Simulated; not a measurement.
# Simulated STM of Rh(110)-(2x1)-S added row, part 4 of 4

Wanted: filled- and empty-state images of Rh(110)-(2x1)-S added row.

Plane-wave DFT, PBE-D3(BJ), built-in PAW (the session's first sound run).

So far, work function, upper face (eV): step 2 (relaxing the slab, PBE D3(BJ)) 5.03; step 3 (band densities for the images, PBE D3(BJ)) 5.03; step 4 (another functional: hamiltonian.xc = "r2scan") 5.17; step 5 (another functional: hamiltonian.xc = "lda") 5.28.

### 7. A changed input: efield.ramp_width = 0.04

Level of this step: plane-wave DFT, PBE-D3(BJ), built-in PAW; Tersoff-Hamann images.

Another changed input: it repeats the earlier run that gave the images with efield.ramp_width from 0.06 to 0.04; its output block differs too.

input.yaml reads:

```yaml
crystal:
  lattice:
    - [3.8, 0.0, 0.0]
    - [0.0, 5.374011537, 0.0]
    - [0.0, 0.0, 23.274011537]
  atoms:
    - { symbol: Rh, position: [0.0, 0.0, 0.3652142213] }
    - { symbol: Rh, position: [0.0, 0.5, 0.3652142213] }
    - { symbol: Rh, position: [0.5, 0.25, 0.4229396754] }
    - { symbol: Rh, position: [0.5, 0.75, 0.4229396754] }
    - { symbol: Rh, position: [0.0, 0.0, 0.4777660502] }
    - { symbol: Rh, position: [0.0, 0.5, 0.4790666694] }
    - { symbol: Rh, position: [0.5, 0.2576100765, 0.5377290454] }
    - { symbol: Rh, position: [0.5, 0.7423899235, 0.5377290454] }
    - { symbol: Rh, position: [0.0, 0.0, 0.5890637072] }
    - { symbol: S, position: [0.5, 0.0, 0.6321088962] }
kpoints:
  mp_grid: { grid: [16, 12, 1] }
hamiltonian:
  xc: pbe
  dispersion: d3bj
scf:
  occupations: { method: fermi_dirac, width: 0.05 }
  convergence: { dr2_threshold: 1.0e-09 }
  n_extra_bands: 22
efield:
  axis: 3
  dipole_correction: true
  ramp_position: 0.97
  ramp_width: 0.04
output:
  band_densities: [{ e_range: [-0.4, 0] }, { e_range: [0, 0.4] }]
  write_potential: true
  write_density: true
  volumetric_format: npy
```

Run with:

```
> dft run input.yaml --threads 4 --pin off --max-ram 6144MiB --backend cpu --events-out ev --progress --plain --runs-dir out
```

Numbers of over 12 decimals in the logs are rounded to 6 here.

The log of the run:

```text
[...]
Crystal: 10 atoms, lattice volume = 475.284 Å³
Basis set: ecut = 420 eV, 9229 PW (Γ)
Bands: 102, of which v1, the nominal top of the filled ones, is band 80 counted from 1 (79 counted from 0)
Symmetry: 4 space group operations
[...]
k-points: 63 of 192
[...]
SCF iter   1: F=—  HF=-58527.676967 eV  |F-HF|=—  |Δ(HF+E_count)|=         —  Δρ=7.93e-3  dr2=7.77e-1  ethr=1.77e-3  p=-0.041 e·Å  D=-1.55e-2 V/Å  ΔV_dip=0.36 eV  dr2_dipole=5.71e-2  V_vac-E_F(+/−)=4.73/4.37 eV  ⟨swp⟩=7.9  Hψ=28961  notcnv=0  defer=265
[...]
SCF iter  12: F=-58527.651447 eV  HF=-58527.651447 eV  |F-HF|=3.20e-10  |Δ(HF+E_count)|=   2.68e-9  Δρ=1.28e-7  dr2=1.15e-10  ethr=1.00e-12  p=-0.054 e·Å  D=-2.04e-2 V/Å  ΔV_dip=0.47 eV  dr2_dipole=2.71e-13  V_vac-E_F(+/−)=5.03/4.56 eV  ⟨swp⟩=15.3  Hψ=22531  notcnv=0
SCF 1 converged in 12 iterations: F = -58527.651447 eV  dr2 = 1.15e-10
[...]
SCF converged after 12 iterations
Free energy (F): -58527.651447 eV
[...]
Internal energy: -58527.513931 eV  (E = F + TS)
E sigma→0 (E₀):  -58527.582689 eV
Entropy (-TS):   -0.137516 eV (-13.752 meV/atom)
Fermi energy:    2.722095 eV
Dipole field:    D = -0.020382 V/Å  (p = -0.053535 e·Å, saw-weighted, corrected)
Work function:   Φ+ = 5.0348 eV   Φ− = 4.5605 eV
[...]
--- Band table (eV; the first three rows and the last of 63) ---
  k-point 0: bands = [... 76 lower, 2.8119, 2.8220, 2.9128, 2.9171, 3.1474, 3.2176, 3.4494, 3.4929, ... 18 higher]
  k-point 1: bands = [... 76 lower, 2.7037, 2.8257, 2.9376, 2.9886, 3.0945, 3.2172, 3.3786, 3.4450, ... 18 higher]
  k-point 2: bands = [... 76 lower, 2.5693, 2.7504, 2.9204, 2.9910, 3.1125, 3.1568, 3.2621, 3.3467, ... 18 higher]
  k-point 62: bands = [... 76 lower, 1.9365, 2.0306, 2.2360, 2.4728, 2.4946, 2.5993, 2.8531, 2.8766, ... 18 higher]
--- Band densities, each state counted as filled ---
  window                                       electrons  max residual (eV)  cut levels
  e_range: [-0.4, 0]                            6.729167             5.1e-6           0
  e_range: [0, 0.4]                             6.125000             2.0e-5           0
```

Elapsed: 2 min, on 4 threads of Intel Xeon Platinum 8488C (Sapphire Rapids), shared host; peak memory 3.4 GiB.

This step gave:

```yaml
energy_at_zero_smearing: -58527.5827 eV
work_function_upper_face: 5.035 eV
work_function_lower_face: 4.560 eV
dipole_along_the_normal: -0.05354 e·Å
decay_constant_at_minus_0p4_v: 1.364 Å⁻¹
decay_constant_at_plus_0p4_v: 1.361 Å⁻¹
step_between_the_vacuum_levels: 0.4744 eV
```

Tip height over the top atom over a1 and a2. Constant current at the density 1.062e-05 e/Å^3, sample bias -0.4 V.

Ten even steps from '0' (1.93 Å) to '9' (3.42 Å):
```
666778889999999999998887766
666677888999999999988877666
556667788888999988888776665
555566677788888888777666555
444455566677777777666555444
333334455556666665555443333
111222333444444444433322211
000011122223333332222111000
000000111122222222111100000
000011122223333332222111000
111222333444444444433322211
333334455556666665555443333
444455566677777777666555444
555566677788888888777666555
556667788888999988888776665
666677888999999999988877666
666778889999999999998887766
667778889999999999998887776
```
Columns: a1 from 0 to 0.963; rows upwards: a2 from 0 to 0.944.

Tip height over the top atom over a1 and a2. Constant current at the density 7.537e-06 e/Å^3, sample bias +0.4 V.

Values in Å, 12 rows by 16 columns, each cell a mean:
```
2.80 2.85 2.94 3.05 3.14 3.22 3.27 3.30 3.31 3.29 3.25 3.19 3.11 3.00 2.90 2.82
2.79 2.84 2.92 3.03 3.11 3.18 3.24 3.26 3.27 3.26 3.22 3.16 3.08 2.98 2.88 2.81
2.72 2.77 2.84 2.94 3.03 3.09 3.15 3.17 3.18 3.16 3.13 3.07 3.00 2.90 2.81 2.74
2.62 2.66 2.73 2.83 2.91 2.97 3.03 3.05 3.06 3.04 3.01 2.95 2.88 2.78 2.70 2.64
2.43 2.47 2.54 2.63 2.71 2.78 2.83 2.86 2.87 2.85 2.81 2.76 2.68 2.59 2.51 2.45
2.32 2.35 2.42 2.51 2.60 2.67 2.72 2.75 2.75 2.74 2.70 2.64 2.57 2.47 2.39 2.33
2.39 2.43 2.50 2.59 2.67 2.74 2.79 2.82 2.83 2.81 2.77 2.72 2.64 2.55 2.47 2.41
2.55 2.59 2.66 2.75 2.83 2.90 2.95 2.98 2.99 2.97 2.93 2.88 2.80 2.71 2.63 2.56
2.70 2.74 2.82 2.92 3.00 3.07 3.12 3.15 3.15 3.14 3.10 3.04 2.97 2.88 2.79 2.72
2.77 2.82 2.90 3.00 3.09 3.16 3.21 3.23 3.24 3.23 3.19 3.13 3.05 2.96 2.86 2.79
2.80 2.85 2.94 3.05 3.14 3.21 3.26 3.29 3.30 3.28 3.24 3.19 3.10 3.00 2.90 2.82
2.80 2.85 2.95 3.06 3.15 3.23 3.28 3.31 3.31 3.30 3.26 3.20 3.12 3.01 2.91 2.83
```
Columns: a1 from 0 to 0.963; rows upwards: a2 from 0 to 0.944.

| quantity | this run | earlier run | difference |
| --- | --- | --- | --- |
| work function, upper face (eV) | 5.035 | 5.035 | 8.0e-5 |
| work function, lower face (eV) | 4.560 | 4.561 | -9.4e-5 |
| dipole along the normal (e·Å) | -0.05354 | -0.05352 | -2.0e-5 |
| decay constant at -0.4 V (Å⁻¹) | 1.364 | 1.364 | -1.8e-6 |
| corrugation at -0.4 V, setpoint from 3 Å (Å) | 1.491 | 1.491 | -5.4e-7 |
| decay constant at +0.4 V (Å⁻¹) | 1.361 | 1.361 | 7.8e-6 |
| corrugation at +0.4 V, setpoint from 3 Å (Å) | 1.023 | 1.023 | -1.2e-7 |

Nothing in the table moves by 0.01 in its unit (for the dipole 0.5 % and 5e-5 e·Å). The run took 12 SCF cycles against 11.

### 8. What came out

```yaml
work_function: 5.03 eV
filled_states_sample_bias_minus_0p05_v_setpoint_the_mean_density_at_3_a: corrugation 1.3 Å, highest over S
filled_states_sample_bias_minus_0p05_v_setpoint_the_mean_density_at_4p5_a: corrugation 0.82 Å, highest over S
filled_states_sample_bias_minus_0p4_v_setpoint_the_mean_density_at_3_a: corrugation 1.5 Å, highest over S
filled_states_sample_bias_minus_0p4_v_setpoint_the_mean_density_at_4p5_a: corrugation 0.94 Å, highest over S
filled_states_sample_bias_minus_1p2_v_setpoint_the_mean_density_at_3_a: corrugation 1.3 Å, highest over S
filled_states_sample_bias_minus_1p2_v_setpoint_the_mean_density_at_4p5_a: corrugation 0.84 Å, highest over S
empty_states_sample_bias_plus_0p05_v_setpoint_the_mean_density_at_3_a: corrugation 0.90 Å, highest over S
empty_states_sample_bias_plus_0p05_v_setpoint_the_mean_density_at_4p5_a: corrugation 0.51 Å, highest over S
empty_states_sample_bias_plus_0p4_v_setpoint_the_mean_density_at_3_a: corrugation 1.0 Å, highest over S
empty_states_sample_bias_plus_0p4_v_setpoint_the_mean_density_at_4p5_a: corrugation 0.52 Å, highest over S
empty_states_sample_bias_plus_1p2_v_setpoint_the_mean_density_at_3_a: corrugation 1.5 Å, highest over S
empty_states_sample_bias_plus_1p2_v_setpoint_the_mean_density_at_4p5_a: corrugation 0.67 Å, highest over S
```

In words: The bright spots lie over S in the filled states and over S in the empty states, with corrugations from 0.51 to 1.5 Å. Between 3 and 5 Å the density falls as exp(−2κz) with κ from 1.20 to 1.39 Å⁻¹, so the current drops by a factor of 11 to 16 per ångström. Windows of 0.1 eV or less hold few states of the mesh, so their images are sensitive to sampling. The Tersoff-Hamann model takes an s-wave tip and leaves out forces between tip and sample. The in-plane cell was held at the value typed in, not relaxed. Spin-orbit coupling is left out, which matters for the bands of elements this heavy.

[Logs are printed without paths, hosts, clocks, repeated set-up lines and the standing remarks that a program may print on its own settings, such as how far it seeks lower states.]

[Hosts, paths, dates, database ids (printed as entryN), source tags and the programs' standing remarks are cut or masked in the printed files.]
